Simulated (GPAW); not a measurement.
Records of electronic-structure calculations.

1T-VSe2 monolayer: work function by functional and basis. The cell holds 3 atoms: 2 Se and 1 V. Cell: a = 3.352 Å, b = 3.352 Å, c = 21.155 Å, α = 90.0°, β = 90.0°, γ = 120.0°. Vacuum lies along c. The calculation used GPAW, PAW setups; slab in vacuum (and 2 further levels or steps) in GPAW 26.7.0, with mode pw, cutoff 400 eV, PBE, k mesh (12, 12), fermi-dirac smearing, smearing width 0.05 eV, nbands 160, dipole on, probe 6.8 Å, vac 9 Å, collinear spin, starting moments 0 1 0 μB in one of its runs. The work function, both faces is 5.00 eV and the dipole along the normal is 3.5e-4 e Å, near the numerical noise. It took 10 runs, 35 min in all on 1 thread of Intel Xeon Platinum 8259CL at 2.50GHz (Skylake/Cascade Lake), shared host (the runs of this entry). With plane waves and PBE the work function is 5.00 eV on the upper face and 5.00 eV on the lower. Over the sound runs of the table the upper face's work function spans 4.878 (RPBE) to 5.337 eV (vdW-DF2). One magnetic start was tried; another order may lie lower. The layer's cell and atoms come from the relaxation; spin-orbit coupling and temperature are left out.

```xyz
3
Lattice="3.3516 0.0000 0.0000 -1.6758 2.9026 0.0000 0.0000 0.0000 21.1554" Properties=species:S:1:pos:R:3
Se    1.6758    0.9675    9.0000
V     0.0000    0.0000   10.5777
Se    0.0000    1.9350   12.1554
```

[Logs are printed without paths, hosts, clocks, repeated set-up lines and the standing remarks that a program may print on its own settings, such as how far it seeks lower states.]

[Hosts, paths, dates, database ids (printed as entryN), source tags and the programs' standing remarks are cut or masked in the printed files.]
